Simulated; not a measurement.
# The 1T-NiSe2 monolayer under a gate

Aim: charge, voltage and capacitance of the 1T-NiSe2 monolayer in a field-effect set-up.

Calculated with an electronic-structure code; plane-wave DFT, PBE-D3(BJ), built-in PAW.

**1. Set-up**

The cell holds 3 atoms: 2 Se and 1 Ni. Cell: a = 3.550 Å, b = 3.550 Å, c = 35.441 Å, α = 90.0°, β = 90.0°, γ = 120.0°. Vacuum lies along c.

**2. Relaxation**

The starting cell is a guess, so the in-plane lattice and the atoms are relaxed first, with the slab cut off from its images along the normal.

input.yaml

```yaml
crystal:
  lattice:
    - [3.55, 0.0, 0.0]
    - [-1.775, 3.0743901834, 0.0]
    - [0.0, 0.0, 35.4414840308]
  atoms:
    - { symbol: Se, position: [0.6666666667, 0.3333333333, 0.4683776781] }
    - { symbol: Ni, position: [0.0, 0.0, 0.5] }
    - { symbol: Se, position: [0.3333333333, 0.6666666667, 0.5316223219] }
  periodic: [true, true, false]
kpoints:
  mp_grid: { grid: [12, 12, 1] }
hamiltonian:
  xc: pbe
  dispersion: d3bj
scf:
  occupations: { method: fermi_dirac, width: 0.05 }
  convergence: { dr2_threshold: 1.0e-09 }
relax:
  f_tol: 0.004
  max_steps: 90
  cell: {}
output:
  write_potential: true
  write_density: true
  volumetric_format: npy
```

Started as:

```
$ dft run input.yaml --threads 4 --pin off --max-ram 16384MiB --backend cpu --events-out ev --progress --plain --runs-dir out
```

Numbers of over 12 decimals in the logs are rounded to 6 here.

The log of the run:

```text
Warning: relax.cell: scf.convergence.dr2_threshold = 1e-9 eV is looser than the 2.00194948056e-10 eV advised for a relaxation that steers and ends on the stress (1e-10 eV for each atom of the cell: 3, times the square of relax.cell.stress_2d_tol = 0.05 N/m over 12.2 Å (the atoms' height at the walk's start and 5 Å past either face), 4.084e-2 GPa, over a crystal's default 0.05). What an SCF threshold leaves in a stress goes as its square root, and in the free energy as the threshold itself, and one threshold admits the most on a small cell: [figures from the program's tests cut] Set scf.convergence.dr2_threshold to 2.00194948056e-10 eV or tighter. [rest of the remark cut]
Engine: dft, x86_64-unknown-linux-gnu
Pseudopotentials: kind: paw
Pseudopotential: Se, paw, valence charge 16, recommended cutoff 420 eV (normal), Se.paw
Pseudopotential: Ni, paw, valence charge 18, recommended cutoff 420 eV (normal), Ni.paw
Functional definition: PBE
  parameter kappa = 0.804
  parameter beta = 0.066725
  exchange = pbe_x(kappa = kappa, mu = beta*pi^2/3)
  correlation = pbe_c(beta = beta)
Crystal: 3 atoms, lattice volume = 386.811 Å³
Basis set: ecut = 420 eV, 7481 PW (Γ), exchange–correlation on 48×48×480 points (8 copies of the dense FFT grid, shifted against one another)
Bands: 30, of which v1, the nominal top of the filled ones, is band 25 counted from 1 (24 counted from 0)
Symmetry: 12 space group operations
Space group: P-3m1 (ITA 164), of the structure as read, at distance tolerance 7.3e-5 Å
k-points: 19 of 144
Non-local potential: Se, projectors of the file, l = 0: 2, l = 1: 2, l = 2: 3, l = 3: 1
Non-local potential: Ni, projectors of the file, l = 0: 3, l = 1: 2, l = 2: 3, l = 3: 1
PAW form: soft (Blöchl's): semilocal exchange-correlation on the pseudo side does not see the compensation charge
PAW one-centre angular grid: Se, 590 points (default); XC on 64 Gauss nodes
PAW one-centre angular grid: Ni, 590 points (default); XC on 64 Gauss nodes
Initial density: superposition of atomic densities (neutral atoms: chi_scale 0, normalization atom), corrected by the library's trained network
Initial wavefunctions: pseudopotential atomic-orbital guess
Functional: x = pbe(κ = 0.804, μ = 0.219515), c = pbe(β = 0.066725)
SCF iter   1: F=—  HF=-16779.263462 eV  |F-HF|=—  |Δ(HF+E_count)|=         —  Δρ=3.42e-3  dr2=3.68e-2  ethr=1.77e-3  ⟨swp⟩=13.4  Hψ=3531  notcnv=0
preconditioner: auto → LDOS  [insulator: Δε(μ)=0.393 eV  Ē_g=8.981 eV  σ=0.050 eV  W_gap=0.96  n_scr=20 (ndim 8)  ℏωp=8.9 eV  f_vac=0.829  D(μ)=0.10/eV (n_scr^D=2)  ε∞_Penn≈2.0  β→1.0]
SCF iter   2: F=—  HF=-16779.268568 eV  |F-HF|=—  |Δ(HF+E_count)|=   5.11e-3  Δρ=7.91e-3  dr2=1.81e-1  ethr=7.35e-5  ⟨swp⟩=4.2  Hψ=1606  notcnv=0
SCF iter   3: F=—  HF=-16779.256038 eV  |F-HF|=—  |Δ(HF+E_count)|=   1.25e-2  Δρ=2.78e-3  dr2=2.26e-2  ethr=7.35e-5  ⟨swp⟩=3.6  Hψ=1317  notcnv=0
SCF iter   4: F=—  HF=-16779.253999 eV  |F-HF|=—  |Δ(HF+E_count)|=   2.04e-3  Δρ=2.97e-4  dr2=2.91e-4  ethr=4.52e-5  ⟨swp⟩=2.9  Hψ=953  notcnv=0
SCF iter   5: F=—  HF=-16779.253873 eV  |F-HF|=—  |Δ(HF+E_count)|=   1.27e-4  Δρ=2.40e-4  dr2=1.35e-4  ethr=5.82e-7  ⟨swp⟩=3.0  Hψ=964  notcnv=0
SCF iter   6: F=—  HF=-16779.253853 eV  |F-HF|=—  |Δ(HF+E_count)|=   1.93e-5  Δρ=4.73e-5  dr2=4.58e-6  ethr=2.70e-7  ⟨swp⟩=2.9  Hψ=816  notcnv=0
SCF iter   7: F=—  HF=-16779.253910 eV  |F-HF|=—  |Δ(HF+E_count)|=   5.65e-5  Δρ=7.21e-5  dr2=1.63e-5  ethr=9.16e-9  ⟨swp⟩=3.5  Hψ=1316  notcnv=0
SCF iter   8: F=—  HF=-16779.253908 eV  |F-HF|=—  |Δ(HF+E_count)|=   1.56e-6  Δρ=7.67e-6  dr2=2.14e-7  ethr=9.16e-9  ⟨swp⟩=3.2  Hψ=939  notcnv=0
SCF iter   9: F=—  HF=-16779.253908 eV  |F-HF|=—  |Δ(HF+E_count)|=   1.44e-7  Δρ=6.66e-7  dr2=3.46e-9  ethr=4.29e-10  ⟨swp⟩=2.8  Hψ=931  notcnv=0
SCF iter  10: F=-16779.253908 eV  HF=-16779.253908 eV  |F-HF|=7.35e-10  |Δ(HF+E_count)|=   9.84e-9  Δρ=1.26e-7  dr2=4.21e-11  ethr=2.00e-12  ⟨swp⟩=12.5  Hψ=4539  notcnv=0
SCF 1 converged in 10 iterations: F = -16779.253908 eV  dr2 = 4.21e-11
  greatest PAW one-centre occupation: 1.000 electrons in one spin orbital (limit 2), on the Ni atom at site 1 (counted from 0), in its partial waves of l = 1
relax step   1: F+E_penalty+E_count = -16779.25390828 eV  Δ(F+E_penalty+E_count) = +0.000e0 eV  max|allowed force component| = 1.262e0 eV/Å  Δτ_max = 0.0000 Å  P = +1.935 N/m  Ω = 386.811 Å³  fix = [c, alpha, beta]  reactions: c +0.000 N/m  (10 SCF iters, accepted)
Crystal: 3 atoms, lattice volume = 373.921 Å³
Basis set: ecut = 420 eV, 7277 PW (Γ), exchange–correlation on 48×48×480 points (8 copies of the dense FFT grid, shifted against one another)
Initial density: handed on by an earlier stage of this run
Initial wavefunctions: those handed on with the density
iter 1 solved again at ethr=8.96e-5 eV; its pass at ethr=3.10e-3 eV (dr2=4.48e-2 eV) is discarded
SCF iter   1: F=—  HF=-16779.406890 eV  |F-HF|=—  |Δ(HF+E_count)|=         —  Δρ=5.67e-3  dr2=4.64e-2  ethr=8.96e-5  ⟨swp⟩=3.0  Hψ=3797  notcnv=0
preconditioner: auto → LDOS  [metal: Δε(μ)=0.097 eV  Ē_g=8.802 eV  σ=0.050 eV  W_gap=0.39  n_scr=22 (ndim 8)  ℏωp=9.0 eV  f_vac=0.820  D(μ)=0.60/eV (n_scr^D=6)  β→1.0]
SCF iter   2: F=—  HF=-16779.413919 eV  |F-HF|=—  |Δ(HF+E_count)|=   7.03e-3  Δρ=7.41e-3  dr2=1.44e-1  ethr=8.96e-5  ⟨swp⟩=3.2  Hψ=1203  notcnv=0  recentre
SCF iter   3: F=—  HF=-16779.402611 eV  |F-HF|=—  |Δ(HF+E_count)|=   1.13e-2  Δρ=3.29e-3  dr2=2.62e-2  ethr=8.96e-5  ⟨swp⟩=3.5  Hψ=1391  notcnv=0  defer=1
SCF iter   4: F=—  HF=-16779.400513 eV  |F-HF|=—  |Δ(HF+E_count)|=   2.10e-3  Δρ=3.39e-4  dr2=3.85e-4  ethr=5.23e-5  ⟨swp⟩=2.2  Hψ=894  notcnv=0  defer=1
SCF iter   5: F=—  HF=-16779.400494 eV  |F-HF|=—  |Δ(HF+E_count)|=   1.92e-5  Δρ=9.40e-5  dr2=2.79e-5  ethr=7.70e-7  ⟨swp⟩=3.1  Hψ=1208  notcnv=0  defer=1
SCF iter   6: F=—  HF=-16779.400507 eV  |F-HF|=—  |Δ(HF+E_count)|=   1.35e-5  Δρ=1.70e-5  dr2=1.19e-6  ethr=5.58e-8  ⟨swp⟩=3.3  Hψ=1109  notcnv=0  defer=1
SCF iter   7: F=—  HF=-16779.400536 eV  |F-HF|=—  |Δ(HF+E_count)|=   2.93e-5  Δρ=2.87e-6  dr2=4.10e-8  ethr=2.39e-9  ⟨swp⟩=3.2  Hψ=1071  notcnv=0  defer=1
SCF iter   8: F=—  HF=-16779.400537 eV  |F-HF|=—  |Δ(HF+E_count)|=   6.22e-7  Δρ=2.61e-6  dr2=1.77e-8  ethr=8.21e-11  ⟨swp⟩=3.1  Hψ=1196  notcnv=0  defer=1
SCF iter   9: F=—  HF=-16779.400537 eV  |F-HF|=—  |Δ(HF+E_count)|=   2.23e-7  Δρ=6.17e-7  dr2=1.18e-9  ethr=3.53e-11  ⟨swp⟩=2.3  Hψ=795  notcnv=0  defer=1
SCF iter  10: F=-16779.400537 eV  HF=-16779.400537 eV  |F-HF|=4.63e-9  |Δ(HF+E_count)|=   1.09e-9  Δρ=1.10e-7  dr2=3.50e-11  ethr=2.00e-12  ⟨swp⟩=10.4  Hψ=3912  notcnv=0
[...]
SCF iter   2: F=—  HF=-16779.401251 eV  |F-HF|=—  |Δ(HF+E_count)|=   1.82e-5  Δρ=7.46e-5  dr2=9.23e-6  ethr=1.52e-7  ⟨swp⟩=2.3  Hψ=1110  notcnv=0
SCF iter   3: F=—  HF=-16779.401247 eV  |F-HF|=—  |Δ(HF+E_count)|=   4.20e-6  Δρ=2.57e-5  dr2=1.89e-6  ethr=1.85e-8  ⟨swp⟩=3.0  Hψ=1203  notcnv=0
SCF iter   4: F=—  HF=-16779.401277 eV  |F-HF|=—  |Δ(HF+E_count)|=   3.05e-5  Δρ=2.14e-5  dr2=1.01e-6  ethr=3.77e-9  ⟨swp⟩=3.0  Hψ=1230  notcnv=0
SCF iter   5: F=—  HF=-16779.401277 eV  |F-HF|=—  |Δ(HF+E_count)|=   2.04e-7  Δρ=3.60e-6  dr2=1.26e-7  ethr=2.02e-9  ⟨swp⟩=2.2  Hψ=750  notcnv=0
SCF iter   6: F=—  HF=-16779.401277 eV  |F-HF|=—  |Δ(HF+E_count)|=   7.07e-8  Δρ=1.22e-6  dr2=9.28e-9  ethr=2.52e-10  ⟨swp⟩=3.3  Hψ=1026  notcnv=0
SCF iter   7: F=—  HF=-16779.401277 eV  |F-HF|=—  |Δ(HF+E_count)|=   4.86e-8  Δρ=7.39e-7  dr2=2.58e-9  ethr=1.86e-11  ⟨swp⟩=3.3  Hψ=1263  notcnv=0
SCF iter   8: F=-16779.401277 eV  HF=-16779.401277 eV  |F-HF|=6.18e-10  |Δ(HF+E_count)|=   1.22e-8  Δρ=2.30e-7  dr2=1.60e-10  ethr=2.00e-12  ⟨swp⟩=10.8  Hψ=3856  notcnv=0
SCF 3 converged in 8 iterations: F = -16779.401277 eV  dr2 = 1.60e-10
relax step   3: F+E_penalty+E_count = -16779.40127707 eV  Δ(F+E_penalty+E_count) = -7.399e-4 eV  max|allowed force component| = 1.693e-2 eV/Å  Δτ_max = 0.0083 Å  P = -0.042 N/m  Ω = 374.360 Å³  energy of the carried Pulay correction = +2.810e-4 eV  fix = [c, alpha, beta]  reactions: c -0.000 N/m  (8 SCF iters, accepted)
[...]
relax step   4: F+E_penalty+E_count = -16779.40130456 eV  Δ(F+E_penalty+E_count) = -2.749e-5 eV  max|allowed force component| = 3.701e-4 eV/Å  Δτ_max = 0.0020 Å  P = -0.001 N/m  Ω = 374.465 Å³  energy of the carried Pulay correction = +2.786e-4 eV  fix = [c, alpha, beta]  reactions: c -0.000 N/m  (6 SCF iters, accepted)
Initial wavefunctions: pseudopotential atomic-orbital guess (no wavefunctions were taken with the density)
iter 1 solved again at ethr=3.96e-7 eV; its pass at ethr=3.10e-3 eV (dr2=1.98e-4 eV) is discarded
SCF iter   1: F=—  HF=-16779.400991 eV  |F-HF|=—  |Δ(HF+E_count)|=         —  Δρ=1.10e-5  dr2=7.91e-8  ethr=3.96e-7  ⟨swp⟩=5.9  Hψ=5421  notcnv=0
eigensolver tolerance schedule: the retry pair's looser diagonalisation over-reported the residual by 2505.88 of it (diagonalisation noise at 0.47 of the residual, at the tolerance the schedule requests for it); recorded, not acted on — ethr = c·dr2/N_el stays at c = 1.0e-1
preconditioner: auto → LDOS  [metal: Δε(μ)=0.092 eV  Ē_g=8.823 eV  σ=0.050 eV  W_gap=0.37  n_scr=22 (ndim 8)  ℏωp=9.0 eV  f_vac=0.821  D(μ)=0.61/eV (n_scr^D=6)  β→1.0]
SCF iter   2: F=—  HF=-16779.401045 eV  |F-HF|=—  |Δ(HF+E_count)|=   5.42e-5  Δρ=6.56e-5  dr2=1.13e-5  ethr=1.58e-10  ⟨swp⟩=5.1  Hψ=1941  notcnv=0
SCF iter   3: F=—  HF=-16779.401043 eV  |F-HF|=—  |Δ(HF+E_count)|=   2.24e-6  Δρ=3.70e-5  dr2=3.92e-6  ethr=1.58e-10  ⟨swp⟩=4.0  Hψ=1384  notcnv=0
SCF iter   4: F=—  HF=-16779.401044 eV  |F-HF|=—  |Δ(HF+E_count)|=   8.27e-7  Δρ=1.02e-5  dr2=2.68e-7  ethr=1.58e-10  ⟨swp⟩=3.0  Hψ=1236  notcnv=0
SCF iter   5: F=—  HF=-16779.401044 eV  |F-HF|=—  |Δ(HF+E_count)|=   1.76e-7  Δρ=2.05e-6  dr2=1.29e-8  ethr=1.58e-10  ⟨swp⟩=2.5  Hψ=930  notcnv=0
SCF iter   6: F=—  HF=-16779.401044 eV  |F-HF|=—  |Δ(HF+E_count)|=   5.22e-8  Δρ=7.38e-7  dr2=1.38e-9  ethr=2.58e-11  ⟨swp⟩=2.1  Hψ=745  notcnv=0
iter 7 met the thresholds in force, and the SCF goes on: an eigenvalue changes by 2.16 meV, over its tolerance of 1.05 meV (output.eigenvalues, Limitations)
SCF iter   7: F=-16779.401044 eV  HF=-16779.401044 eV  |F-HF|=5.49e-10  |Δ(HF+E_count)|=   5.86e-9  Δρ=1.53e-7  dr2=5.57e-11  ethr=2.00e-12  ⟨swp⟩=16.9  Hψ=4560  notcnv=0
iter 8 met the thresholds in force, and the SCF goes on: an eigenvalue changes by 1.86 meV, over its tolerance of 1.00 meV (output.eigenvalues, Limitations)
SCF iter   8: F=-16779.401044 eV  HF=-16779.401044 eV  |F-HF|=5.13e-10  |Δ(HF+E_count)|=  1.64e-10  Δρ=9.81e-9  dr2=2.15e-13  ethr=1.00e-12  ⟨swp⟩=8.0  Hψ=3295  notcnv=0
Mixer restart at iter 8: flushing history
SCF iter   9: F=-16779.401044 eV  HF=-16779.401044 eV  |F-HF|=5.82e-11  |Δ(HF+E_count)|=  3.31e-10  Δρ=4.22e-8  dr2=7.39e-12  ethr=1.00e-12  ⟨swp⟩=6.8  Hψ=3042  notcnv=0
SCF 5 converged in 9 iterations: F = -16779.401044 eV  dr2 = 7.39e-12
relax step   5: F+E_penalty+E_count = -16779.40104392 eV  Δ(F+E_penalty+E_count) = +2.606e-4 eV  max|allowed force component| = 4.936e-4 eV/Å  Δτ_max = 0.0000 Å  P = +0.000 N/m  Ω = 374.465 Å³  fix = [c, alpha, beta]  reactions: c +0.000 N/m  stress off target by 3.84e-4 N/m on what of the cell is left free  SCF on the basis re-selected at this cell (its energy is not comparable with the rows above)  (9 SCF iters)
basis re-selected at this cell: Δ(F+E_penalty+E_count) = +2.606e-4 eV, ΔP = +0.001 N/m vs the last step (what re-selecting the basis moved, of the pressure what is left beyond the Pulay correction that the steps carried, after the strain that the cell walked since its last selection, with what the two solves' SCF thresholds leave and, on support functions, any second-order correction that the steps lacked; it is no m [...]
SCF converged after 9 iterations
an eigenvalue changed by more than its tolerance at an iteration that met the thresholds in force, so the SCF went on 2 times, its first undamped step at iteration 8: the last check found none over its tolerance
Free energy (F): -16779.401044 eV
Harris-Foulkes:  -16779.401044 eV  (|F-HF|=5.82e-11)
Internal energy: -16779.395370 eV  (E = F + TS)
E sigma→0 (E₀):  -16779.398207 eV
Entropy (-TS):   -0.005674 eV (-1.891 meV/atom)
Fermi energy:    -4.898147 eV
--- Per-component energies (eV) ---
  E_band       = -1911.208635
  E_kinetic    = 518.601209
  E_local      = -171273.849735  (includes V_loc(G=0)·N_el)
  E_nonlocal   = -556.568281
  E_hartree    = 84896.025355
  E_xc         = -292.927115
  E_vxc        = -305.325587  (∫ρ·V_xc dr)
  E_paw        = -5451.647632  (= ΣΔE_a)
  E_vpaw       = -86.115860  (= ΣTr[D̂ρ^β])
  E_aug_tail   = -0.000647  (compensation charges beyond the density's cutoff)
  E_ewald      = 75381.767301
  E_disp       = -0.795825  (pairwise vdW)
  E_smearing   = -0.005674  (= −TS)
  E_closure    = -0.000000  (closes the sum)
  Σ components = -16779.401044   (vs F -16779.401044, Δ=0.00e0)
--- Forces (eV/Å), atoms counted from 1 ---
  atom   1  Se     0.00000000     0.00000000    -0.00049356
  atom   2  Ni     0.00000000     0.00000000     0.00000000
  atom   3  Se    -0.00000000    -0.00000000     0.00049356
  max |Σ_I F_I| component: 1.16e-18 eV/Å
--- 2D stress c σ (N/m, compression-positive) ---
        0.000384      -0.000000      -0.000000
       -0.000000       0.000384      -0.000000
       -0.000000      -0.000000       0.000000
  P = ½ c Tr σ = 0.0004 N/m
--- Band table (eV; the first three rows and the last of 19) ---
  k-point 0: bands = [... 21 lower, -6.6972, -5.9858, -4.9026, -4.9026, -3.3440, -3.3440, -0.7186, -0.3831, ... 1 higher]
  k-point 1: bands = [... 21 lower, -6.7773, -5.8549, -5.3038, -5.0233, -3.7658, -3.3903, -0.5578, -0.2766, ... 1 higher]
  k-point 2: bands = [... 21 lower, -7.0127, -5.9761, -5.5450, -5.3630, -4.5669, -3.4747, -0.1862, 0.0073, ... 1 higher]
  k-point 18: bands = [... 21 lower, -8.1355, -7.3307, -6.6589, -6.6589, -4.4982, -4.4982, 1.0163, 2.7156, ... 1 higher]
  the weakly bound empty levels are not read free of the cell's end (no_gap_told)
--- Relaxed structure (4 steps of the walk, 4 accepted, 1 SCFs on fresh bases) ---
  F+E_penalty+E_count = -16779.40104392 eV   max|allowed force component| = 4.936e-4 eV/Å   (the final SCF, on the basis selected at the relaxed cell)
  cell:  # Å, volume = 374.4653 Å³
    - [3.492887, 0.0, 0]
    - [-1.746443, 3.024929, 0]
    - [0, 0, 35.4414840308]
  atoms:
    - { symbol: Se, position: [0.666667, 0.333333, 0.464487] }
    - { symbol: Ni, position: [0, 0, 0.5] }
    - { symbol: Se, position: [0.333333, 0.666667, 0.535513] }
```

It took 14 s on 4 threads of Intel Xeon Platinum 8559C (Emerald Rapids), shared host; peak memory 0.85 GiB; 51 s of CPU time.

This run has no spin polarisation, although Ni can carry a moment.

Relaxation path:

```csv
step,energy less that of the first step (eV),largest force component (eV/Å),volume (Å³)
1,0.0000,1.2618,386.81
2,-0.1466,0.0851,373.92
3,-0.1474,0.0169,374.36
4,-0.1474,0.0004,374.47
5*,-0.1471,0.0005,374.47
```

Relaxation steps marked * repeat the geometry before them on a plane-wave basis chosen anew for their cell, so energy and pressure can jump there.

Forces are held to the 12 operations that the run works with; a distortion that breaks them can't arise in this run.

```csv
cell as run,before,after,change
a (Å),3.550,3.493,-1.6 %
b (Å),3.550,3.493,-1.6 %
```

The atoms that moved most (Å, along periodic axes as changes of fractional coordinates times the final cell, across vacuum about the mean position):

```csv
atom,dx,dy,dz,length
Se3,0.000,0.000,0.138,0.138
Se1,0.000,0.000,-0.138,0.138
```

The relaxed structure:

```xyz
3
Lattice="3.4929 0.0000 0.0000 -1.7464 3.0249 0.0000 0.0000 0.0000 35.4415" Properties=species:S:1:pos:R:3
Se    1.7464    1.0083   16.4621
Ni    0.0000    0.0000   17.7207
Se    0.0000    2.0166   18.9794
```

Numbers from this step:

- energy at zero smearing: -16779.3982 eV

The lattice constant a goes from 3.550 to 3.493 Å.

(Part 1 of 3 ends here.)

[Logs are printed without paths, hosts, clocks, repeated set-up lines and the standing remarks that a program may print on its own settings, such as how far it seeks lower states.]

[Hosts, paths, dates, database ids (printed as entryN), source tags and the programs' standing remarks are cut or masked in the printed files.]

[Maps of the electrostatic potential energy from the program leave out the sawtooth potential of an applied field or a dipole correction, so their vacuum need not be flat; planar profiles and work functions include it.]
